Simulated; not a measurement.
**Slab bands of 2 layers of Li on Au(111)**

Wanted: the bands of 2 layers of Li on Au(111), and its levels against the vacuum.

Main program and level: unnamed code; plane-wave DFT, PBE, built-in PAW, in the first sound run; inputs show where later runs differ.

## (1) The starting structure

The cell holds 10 atoms: 8 Au and 2 Li. Its edges and angles: a = 2.885 Å, b = 2.885 Å, c = 39.200 Å, α = 90.0°, β = 90.0°, γ = 60.0°. Vacuum lies along c.

## (2) Relaxing the slab

The structure is relaxed first, because levels and dipoles at a surface follow the positions of the outer atoms.

File input.yaml:

```yaml
crystal:
  lattice:
    - [2.8849956672, 0.0, 0.0]
    - [1.4424978336, 2.4984795376, 0.0]
    - [0.0, 0.0, 39.2003018846]
  atoms:
    - { symbol: Au, position: [0.0, 0.0, 0.2295900686] }
    - { symbol: Au, position: [0.3333333333, 0.3333333333, 0.2896811645] }
    - { symbol: Au, position: [0.6666666667, 0.6666666667, 0.3497722603] }
    - { symbol: Au, position: [0.0, 0.0, 0.4098633562] }
    - { symbol: Au, position: [0.3333333333, 0.3333333333, 0.4699544521] }
    - { symbol: Au, position: [0.6666666667, 0.6666666667, 0.5300455479] }
    - { symbol: Au, position: [0.0, 0.0, 0.5901366438] }
    - { symbol: Au, position: [0.3333333333, 0.3333333333, 0.6502277397] }
    - { symbol: Li, position: [0.6666666667, 0.6666666667, 0.7103188355] }
    - { symbol: Li, position: [0.0, 0.0, 0.7704099314] }
kpoints:
  mp_grid: { grid: [18, 18, 1] }
hamiltonian:
  xc: pbe
scf:
  occupations: { method: fermi_dirac, width: 0.1 }
  convergence: { dr2_threshold: 1.0e-08 }
efield:
  axis: 3
  dipole_correction: true
  ramp_position: 0.97
  ramp_width: 0.06
relax:
  f_tol: 0.01
  max_steps: 60
  constraints: [{ sites: [2, 3, 4, 5] }]
output:
  write_potential: true
  write_density: true
  volumetric_format: npy
```

On the command line:

```
dft run input.yaml --threads 4 --pin off --max-ram 12288MiB --backend cpu --events-out ev --progress --plain --runs-dir out
```

Numbers of over 12 decimals in the logs are rounded to 6 here.

The program printed:

```text
Engine: dft, aarch64-unknown-linux-gnu
Pseudopotentials: kind: paw
Pseudopotential: Au, paw, valence charge 19, recommended cutoff 420 eV (normal), Au.paw
Pseudopotential: Li, paw, valence charge 3, recommended cutoff 420 eV (normal), Li.paw
Functional definition: PBE
  parameter kappa = 0.804
  parameter beta = 0.066725
  exchange = pbe_x(kappa = kappa, mu = beta*pi^2/3)
  correlation = pbe_c(beta = beta)
Crystal: 10 atoms, lattice volume = 282.560 Å³
Basis set: ecut = 420 eV, 5519 PW (Γ), exchange–correlation on 40×40×540 points (8 copies of the dense FFT grid, shifted against one another)
Bands: 95, of which v1, the nominal top of the filled ones, is band 79 counted from 1 (78 counted from 0)
Symmetry: 6 space group operations
Space group: P3m1 (ITA 156), of the structure as read, at distance tolerance 6.6e-5 Å
k-points: 37 of 324 (time reversal used)
Non-local potential: Au, projectors of the file, l = 0: 3, l = 1: 2, l = 2: 2, l = 3: 1
Non-local potential: Li, projectors of the file, l = 0: 3, l = 1: 2, l = 2: 1
PAW form: soft (Blöchl's): semilocal exchange-correlation on the pseudo side does not see the compensation charge
PAW one-centre angular grid: Au, 590 points (default); XC on 64 Gauss nodes
PAW one-centre angular grid: Li, 110 points (default); XC on 64 Gauss nodes
Initial density: superposition of atomic densities (neutral atoms: chi_scale 0, normalization atom), corrected by the library's trained network
Initial wavefunctions: pseudopotential atomic-orbital guess
Functional: x = pbe(κ = 0.804, μ = 0.219515), c = pbe(β = 0.066725)
SCF iter   1: F=—  HF=-105603.714866 eV  |F-HF|=—  |Δ(HF+E_count)|=         —  Δρ=3.90e-3  dr2=4.57e0  ethr=1.77e-3  p=0.066 e·Å  D=4.21e-2 V/Å  ΔV_dip=-1.65 eV  dr2_dipole=1.13e0  V_vac-E_F(+/−)=2.96/4.61 eV  ⟨swp⟩=7.1  Hψ=14145  notcnv=0  defer=111
efield: sawtooth ramp at fractional position 0.9700 (set: `efield.ramp_position`, or a place that a band, a saddle search or an elastic batch's reference lends), width 0.0600; the density the first Hamiltonian is built on has a dipole p = 0.066 e·Å; the dipole correction subtracts the counter field D = 4.21e-2 V/Å, which shifts the + side's vacuum level by -1.65 eV against the − side's; the planar-averaged density in the ramp window peaks in size at 2.7e-5 e/Å³
preconditioner: auto → LDOS  [metal: Δε(μ)=0.062 eV  Ē_g=8.587 eV  σ=0.100 eV  W_gap=0.15  n_scr=30 (ndim 8)  ℏωp=21.0 eV  f_vac=0.391  D(μ)=3.38/eV (n_scr^D=18)  β→1.0]
SCF iter   2: F=—  HF=-105603.657241 eV  |F-HF|=—  |Δ(HF+E_count)|=   5.76e-2  Δρ=1.38e-3  dr2=2.31e-2  ethr=1.77e-3  p=0.070 e·Å  D=4.48e-2 V/Å  ΔV_dip=-1.76 eV  dr2_dipole=2.16e-4  V_vac-E_F(+/−)=3.43/5.19 eV  ⟨swp⟩=1.6  Hψ=4186  notcnv=0  defer=119
SCF iter   3: F=—  HF=-105603.657624 eV  |F-HF|=—  |Δ(HF+E_count)|=   3.83e-4  Δρ=1.03e-3  dr2=9.31e-3  ethr=1.46e-5  p=0.063 e·Å  D=4.05e-2 V/Å  ΔV_dip=-1.59 eV  dr2_dipole=1.11e-4  V_vac-E_F(+/−)=3.49/5.07 eV  ⟨swp⟩=2.4  Hψ=5491  notcnv=0  defer=136
SCF iter   4: F=—  HF=-105603.656013 eV  |F-HF|=—  |Δ(HF+E_count)|=   1.61e-3  Δρ=2.52e-4  dr2=4.69e-4  ethr=5.89e-6  p=0.065 e·Å  D=4.16e-2 V/Å  ΔV_dip=-1.63 eV  dr2_dipole=7.37e-5  V_vac-E_F(+/−)=3.50/5.13 eV  ⟨swp⟩=2.1  Hψ=5347  notcnv=0  defer=136
SCF iter   5: F=—  HF=-105603.655938 eV  |F-HF|=—  |Δ(HF+E_count)|=   7.50e-5  Δρ=7.31e-5  dr2=6.71e-5  ethr=2.97e-7  p=0.064 e·Å  D=4.11e-2 V/Å  ΔV_dip=-1.61 eV  dr2_dipole=6.94e-6  V_vac-E_F(+/−)=3.52/5.13 eV  ⟨swp⟩=3.1  Hψ=5939  notcnv=0  defer=136
SCF iter   6: F=—  HF=-105603.655943 eV  |F-HF|=—  |Δ(HF+E_count)|=   5.02e-6  Δρ=5.46e-5  dr2=2.58e-5  ethr=4.25e-8  p=0.063 e·Å  D=4.06e-2 V/Å  ΔV_dip=-1.59 eV  dr2_dipole=6.66e-7  V_vac-E_F(+/−)=3.54/5.14 eV  ⟨swp⟩=2.1  Hψ=5245  notcnv=0  defer=136
SCF iter   7: F=—  HF=-105603.655958 eV  |F-HF|=—  |Δ(HF+E_count)|=   1.49e-5  Δρ=1.85e-5  dr2=3.21e-6  ethr=1.63e-8  p=0.063 e·Å  D=4.03e-2 V/Å  ΔV_dip=-1.58 eV  dr2_dipole=1.01e-8  V_vac-E_F(+/−)=3.56/5.14 eV  ⟨swp⟩=2.1  Hψ=5009  notcnv=0  defer=136
SCF iter   8: F=—  HF=-105603.656112 eV  |F-HF|=—  |Δ(HF+E_count)|=   1.54e-4  Δρ=1.12e-5  dr2=1.04e-6  ethr=2.03e-9  p=0.063 e·Å  D=4.02e-2 V/Å  ΔV_dip=-1.57 eV  dr2_dipole=3.52e-9  V_vac-E_F(+/−)=3.56/5.14 eV  ⟨swp⟩=2.8  Hψ=5918  notcnv=0  defer=126
SCF iter   9: F=—  HF=-105603.656112 eV  |F-HF|=—  |Δ(HF+E_count)|=   1.03e-9  Δρ=3.42e-6  dr2=7.31e-8  ethr=6.57e-10  p=0.063 e·Å  D=4.01e-2 V/Å  ΔV_dip=-1.57 eV  dr2_dipole=5.80e-11  V_vac-E_F(+/−)=3.57/5.14 eV  ⟨swp⟩=2.0  Hψ=5002  notcnv=0  defer=126
SCF iter  10: F=—  HF=-105603.656112 eV  |F-HF|=—  |Δ(HF+E_count)|=   6.03e-8  Δρ=1.37e-6  dr2=1.10e-8  ethr=6.33e-12  p=0.063 e·Å  D=4.01e-2 V/Å  ΔV_dip=-1.57 eV  dr2_dipole=8.36e-11  V_vac-E_F(+/−)=3.57/5.14 eV  ⟨swp⟩=10.5  Hψ=24428  notcnv=0
SCF iter  11: F=-105603.656112 eV  HF=-105603.656112 eV  |F-HF|=1.50e-9  |Δ(HF+E_count)|=   9.05e-9  Δρ=4.18e-7  dr2=8.01e-10  ethr=6.33e-12  p=0.063 e·Å  D=4.01e-2 V/Å  ΔV_dip=-1.57 eV  dr2_dipole=4.94e-13  V_vac-E_F(+/−)=3.57/5.14 eV  ⟨swp⟩=9.1  Hψ=21501  notcnv=0
SCF 1 converged in 11 iterations: F = -105603.656112 eV  dr2 = 8.01e-10
  greatest PAW one-centre occupation: 1.000 electrons in one spin orbital (limit 2), on the Au atom at site 7 (counted from 0), in its partial waves of l = 0
relax step   1: F+E_penalty+E_count = -105603.65611205 eV  Δ(F+E_penalty+E_count) = +0.000e0 eV  max|allowed force component| = 9.880e-1 eV/Å  Δτ_max = 0.0000 Å  (11 SCF iters, accepted)
Initial density: handed on by an earlier stage of this run
Initial wavefunctions: those handed on with the density
iter 1 solved again at ethr=1.46e-4 eV; its pass at ethr=3.10e-3 eV (dr2=2.31e-1 eV) is discarded
SCF iter   1: F=—  HF=-105603.844082 eV  |F-HF|=—  |Δ(HF+E_count)|=         —  Δρ=5.46e-3  dr2=2.21e-1  ethr=1.46e-4  p=0.063 e·Å  D=4.01e-2 V/Å  ΔV_dip=-1.57 eV  dr2_dipole=9.96e-2  V_vac-E_F(+/−)=3.59/5.16 eV  ⟨swp⟩=1.5  Hψ=13106  notcnv=0  defer=163
efield: sawtooth ramp at fractional position 0.9700 (set: `efield.ramp_position`, or a place that a band, a saddle search or an elastic batch's reference lends), width 0.0600; the density the first Hamiltonian is built on has a dipole p = 0.063 e·Å; the dipole correction subtracts the counter field D = 4.01e-2 V/Å, which shifts the + side's vacuum level by -1.57 eV against the − side's; the planar-averaged density in the ramp window peaks in size at 2.3e-5 e/Å³
preconditioner: auto → LDOS  [metal: Δε(μ)=0.022 eV  Ē_g=8.708 eV  σ=0.100 eV  W_gap=0.06  n_scr=30 (ndim 8)  ℏωp=21.0 eV  f_vac=0.388  D(μ)=3.26/eV (n_scr^D=18)  β→1.0]
[...]
SCF iter   8: F=—  HF=-105603.844716 eV  |F-HF|=—  |Δ(HF+E_count)|=   3.63e-8  Δρ=7.16e-6  dr2=6.80e-7  ethr=2.80e-9  p=0.066 e·Å  D=4.20e-2 V/Å  ΔV_dip=-1.65 eV  dr2_dipole=2.35e-9  V_vac-E_F(+/−)=3.60/5.24 eV  ⟨swp⟩=2.0  Hψ=4972  notcnv=0  defer=159
SCF iter   9: F=—  HF=-105603.844716 eV  |F-HF|=—  |Δ(HF+E_count)|=   2.31e-7  Δρ=5.33e-6  dr2=2.59e-7  ethr=4.31e-10  p=0.066 e·Å  D=4.20e-2 V/Å  ΔV_dip=-1.65 eV  dr2_dipole=4.64e-10  V_vac-E_F(+/−)=3.60/5.24 eV  ⟨swp⟩=2.2  Hψ=5095  notcnv=0  defer=159
SCF iter  10: F=—  HF=-105603.844716 eV  |F-HF|=—  |Δ(HF+E_count)|=   2.35e-8  Δρ=1.62e-6  dr2=2.49e-8  ethr=1.64e-10  p=0.066 e·Å  D=4.21e-2 V/Å  ΔV_dip=-1.65 eV  dr2_dipole=4.54e-9  V_vac-E_F(+/−)=3.59/5.24 eV  ⟨swp⟩=2.2  Hψ=5034  notcnv=0  defer=159
SCF iter  11: F=-105603.844716 eV  HF=-105603.844716 eV  |F-HF|=1.48e-9  |Δ(HF+E_count)|=   6.50e-9  Δρ=7.20e-7  dr2=3.97e-9  ethr=6.33e-12  p=0.066 e·Å  D=4.21e-2 V/Å  ΔV_dip=-1.65 eV  dr2_dipole=5.94e-10  V_vac-E_F(+/−)=3.59/5.24 eV  ⟨swp⟩=10.0  Hψ=23664  notcnv=0
SCF 3 converged in 11 iterations: F = -105603.844716 eV  dr2 = 3.97e-9
relax step   3: F+E_penalty+E_count = -105603.84471598 eV  Δ(F+E_penalty+E_count) = -2.822e-2 eV  max|allowed force component| = 1.286e-1 eV/Å  Δτ_max = 0.1715 Å  (11 SCF iters, accepted)
[...]
relax step   4: F+E_penalty+E_count = -105603.84780474 eV  Δ(F+E_penalty+E_count) = -3.089e-3 eV  max|allowed force component| = 1.002e-2 eV/Å  Δτ_max = 0.0328 Å  (8 SCF iters, accepted)
SCF iter   1: F=—  HF=-105603.847662 eV  |F-HF|=—  |Δ(HF+E_count)|=         —  Δρ=1.08e-4  dr2=8.49e-5  ethr=5.41e-7  p=0.066 e·Å  D=4.21e-2 V/Å  ΔV_dip=-1.65 eV  dr2_dipole=3.65e-5  V_vac-E_F(+/−)=3.59/5.24 eV  ⟨swp⟩=2.5  Hψ=6194  notcnv=0  defer=162
efield: sawtooth ramp at fractional position 0.9700 (set: `efield.ramp_position`, or a place that a band, a saddle search or an elastic batch's reference lends), width 0.0600; the density the first Hamiltonian is built on has a dipole p = 0.066 e·Å; the dipole correction subtracts the counter field D = 4.21e-2 V/Å, which shifts the + side's vacuum level by -1.65 eV against the − side's; the planar-averaged density in the ramp window peaks in size at 1.3e-5 e/Å³
preconditioner: auto → LDOS  [metal: Δε(μ)=0.039 eV  Ē_g=8.609 eV  σ=0.100 eV  W_gap=0.10  n_scr=30 (ndim 8)  ℏωp=21.0 eV  f_vac=0.378  D(μ)=3.50/eV (n_scr^D=18)  β→1.0]
SCF iter   2: F=—  HF=-105603.847678 eV  |F-HF|=—  |Δ(HF+E_count)|=   1.60e-5  Δρ=6.91e-5  dr2=4.03e-5  ethr=5.37e-8  p=0.066 e·Å  D=4.21e-2 V/Å  ΔV_dip=-1.65 eV  dr2_dipole=2.36e-6  V_vac-E_F(+/−)=3.60/5.25 eV  ⟨swp⟩=2.0  Hψ=5912  notcnv=0  defer=162
SCF iter   3: F=—  HF=-105603.847676 eV  |F-HF|=—  |Δ(HF+E_count)|=   2.05e-6  Δρ=2.29e-5  dr2=2.90e-6  ethr=2.55e-8  p=0.066 e·Å  D=4.20e-2 V/Å  ΔV_dip=-1.65 eV  dr2_dipole=4.07e-9  V_vac-E_F(+/−)=3.60/5.24 eV  ⟨swp⟩=2.0  Hψ=5232  notcnv=0  defer=162
SCF iter   4: F=—  HF=-105603.847813 eV  |F-HF|=—  |Δ(HF+E_count)|=   1.36e-4  Δρ=4.51e-6  dr2=1.70e-7  ethr=1.83e-9  p=0.066 e·Å  D=4.20e-2 V/Å  ΔV_dip=-1.65 eV  dr2_dipole=2.36e-11  V_vac-E_F(+/−)=3.60/5.24 eV  ⟨swp⟩=3.2  Hψ=6398  notcnv=0  defer=162
SCF iter   5: F=—  HF=-105603.847813 eV  |F-HF|=—  |Δ(HF+E_count)|=   1.38e-8  Δρ=1.59e-6  dr2=2.74e-8  ethr=1.07e-10  p=0.066 e·Å  D=4.20e-2 V/Å  ΔV_dip=-1.65 eV  dr2_dipole=3.92e-10  V_vac-E_F(+/−)=3.60/5.24 eV  ⟨swp⟩=2.2  Hψ=5076  notcnv=0  defer=162
SCF iter   6: F=-105603.847813 eV  HF=-105603.847813 eV  |F-HF|=1.46e-11  |Δ(HF+E_count)|=   5.78e-9  Δρ=6.51e-7  dr2=2.88e-9  ethr=6.33e-12  p=0.066 e·Å  D=4.20e-2 V/Å  ΔV_dip=-1.65 eV  dr2_dipole=1.41e-10  V_vac-E_F(+/−)=3.60/5.24 eV  ⟨swp⟩=9.8  Hψ=23137  notcnv=0
SCF 5 converged in 6 iterations: F = -105603.847813 eV  dr2 = 2.88e-9
relax step   5: F+E_penalty+E_count = -105603.84781262 eV  Δ(F+E_penalty+E_count) = -7.874e-6 eV  max|allowed force component| = 5.228e-3 eV/Å  Δτ_max = 0.0035 Å  (6 SCF iters, accepted)
NSCF: frozen V_eff on 37 k-points
the band table was solved once a step of the walk had ended and its energy, with any forces and stress, was formed, with the checks that follow a solve (17622 applications of the Hamiltonian). They found nothing against the state; the energy, forces and stress were not computed again (output.eigenvalues in the input reference)
WARN: The output density's exchange-correlation potential varies sharply where the density is thin. Do not read a vacuum level from v_tot or v_xc, or from such a field of the output density. On a cell that repeats whose density bears no net charge and no dipole along the vacuum's axis use v_es (v_loc + v_h of the components); under efield.dipole_correction with no amplitude use v_es + v_field, which holds any externa [...]
SCF converged after 6 iterations
Free energy (F): -105603.847813 eV
Harris-Foulkes:  -105603.847813 eV  (|F-HF|=1.46e-11)
Internal energy: -105603.733804 eV  (E = F + TS)
E sigma→0 (E₀):  -105603.790808 eV
Entropy (-TS):   -0.114008 eV (-11.401 meV/atom)
Fermi energy:    8.404510 eV
Dipole field:    D = 0.042021 V/Å  (p = 0.065616 e·Å, saw-weighted, corrected)
Work function:   Φ+ = 3.5969 eV   Φ− = 5.2441 eV
Levels:          The Fermi level and band energies are counted from a zero that moves with the ramp; work functions are not
--- Per-component energies (eV) ---
  E_band       = -3631.501378
  E_kinetic    = 4880.273782
  E_local      = -487974.886650  (includes V_loc(G=0)·N_el)
  E_nonlocal   = 527.112402
  E_hartree    = 242034.100097
  E_xc         = -1843.689329
  E_vxc        = -2226.986040  (∫ρ·V_xc dr)
  E_paw        = -77695.706433  (= ΣΔE_a)
  E_vpaw       = -2917.814154  (= ΣTr[D̂ρ^β])
  E_aug_tail   = 0.011657  (compensation charges beyond the density's cutoff)
  E_efield     = 0.001379  (sawtooth field / dipole correction)
  E_vefield    = 12.572561  (∫n·V_field dr)
  E_ewald      = 214469.049290
  E_smearing   = -0.114008  (= −TS)
  E_closure    = -0.000000  (closes the sum)
  Σ components = -105603.847813   (vs F -105603.847813, Δ=0.00e0)
--- Forces (eV/Å), atoms counted from 1 ---
  atom   1  Au     0.00000000     0.00000000     0.00128452
  atom   2  Au     0.00000000     0.00000000    -0.00522842
  atom   3  Au    -0.00000000    -0.00000000    -0.38017365
  atom   4  Au    -0.00000000     0.00000000    -0.00888655
  atom   5  Au     0.00000000     0.00000000    -0.00117567
  atom   6  Au     0.00000000    -0.00000000     0.39318872
  atom   7  Au    -0.00000000    -0.00000000     0.00042619
  atom   8  Au     0.00000000    -0.00000000     0.00140218
  atom   9  Li     0.00000000    -0.00000000     0.00012168
  atom  10  Li     0.00000000     0.00000000    -0.00094414
  max |Σ_I F_I| component: 1.49e-5 eV/Å
--- Band table (eV; the first three rows and the last of 37) ---
  k-point 0: bands = [... 75 lower, 5.9246, 6.0035, 6.0035, 6.2534, 6.2534, 6.3960, 6.3960, 6.8767, ... 12 higher]
  k-point 1: bands = [... 75 lower, 5.7950, 6.0050, 6.0426, 6.1851, 6.2553, 6.3991, 6.5625, 7.3053, ... 12 higher]
  k-point 2: bands = [... 75 lower, 5.7963, 5.9851, 6.0074, 6.2593, 6.4084, 6.4089, 7.0833, 7.8822, ... 12 higher]
  k-point 36: bands = [... 75 lower, 10.8933, 11.0484, 11.0546, 11.0580, 11.1552, 11.3177, 11.4851, 11.5697, ... 12 higher]
--- Relaxed structure (5 steps of the walk, 5 accepted, 0 SCFs on fresh bases) ---
  F+E_penalty+E_count = -105603.84781262 eV   max|allowed force component| = 5.228e-3 eV/Å
  atoms:
    - { symbol: Au, position: [0, 0, 0.223222] }
    - { symbol: Au, position: [0.333333, 0.333333, 0.287142] }
    - { symbol: Au, position: [0.666667, 0.666667, 0.3497722603] }
    - { symbol: Au, position: [0.0, 0.0, 0.4098633562] }
    - { symbol: Au, position: [0.333333, 0.333333, 0.469954] }
    - { symbol: Au, position: [0.666667, 0.666667, 0.5300455479] }
    - { symbol: Au, position: [0, 0, 0.593199] }
    - { symbol: Au, position: [0.333333, 0.333333, 0.658312] }
    - { symbol: Li, position: [0.666667, 0.666667, 0.711413] }
    - { symbol: Li, position: [0, 0, 0.775395] }
```

Elapsed: 2.5 min, on 4 threads of Arm Neoverse V1, shared host; peak memory 1.2 GiB; 9.7 min of CPU time.

Step by step:

```
step  energy less that of the first step (eV)  largest force component (eV/Å)
   1                                   0.0000                          0.9880
   2                                  -0.1604                          0.2678
   3                                  -0.1886                          0.1286
   4                                  -0.1917                          0.0100
   5                                  -0.1917                          0.0052
```

Forces are held to the 6 operations that the run works with; a distortion that breaks them can't arise in this run.

The atoms that moved most (Å):

```
atom     dx     dy      dz  length
 Au8  0.000  0.000   0.317   0.317
 Au1  0.000  0.000  -0.250   0.250
Li10  0.000  0.000   0.195   0.195
 Au7  0.000  0.000   0.120   0.120
 Au2  0.000  0.000  -0.100   0.100
 Li9  0.000  0.000   0.043   0.043
```

Numbers from this step:

```
energy at zero smearing        : -105603.7908 eV
work function, upper face      : 3.597 eV
work function, lower face      : 5.244 eV
dipole along the normal        : 0.06562 e·Å
step between the vacuum levels : -1.647 eV
```

The relaxation took 5 steps and lowered the energy by 0.19 eV; the largest force on the free atoms ends at 0.0052 eV/Å.

The work function of the upper face is 3.60 eV.

[end of part 1 of 3]

[Logs are printed without paths, hosts, clocks, repeated set-up lines and the standing remarks that a program may print on its own settings, such as how far it seeks lower states.]

[Hosts, paths, dates, database ids (printed as entryN), source tags and the programs' standing remarks are cut or masked in the printed files.]

[Maps of the electrostatic potential energy from the program leave out the sawtooth potential of an applied field or a dipole correction, so their vacuum need not be flat; planar profiles and work functions include it.]
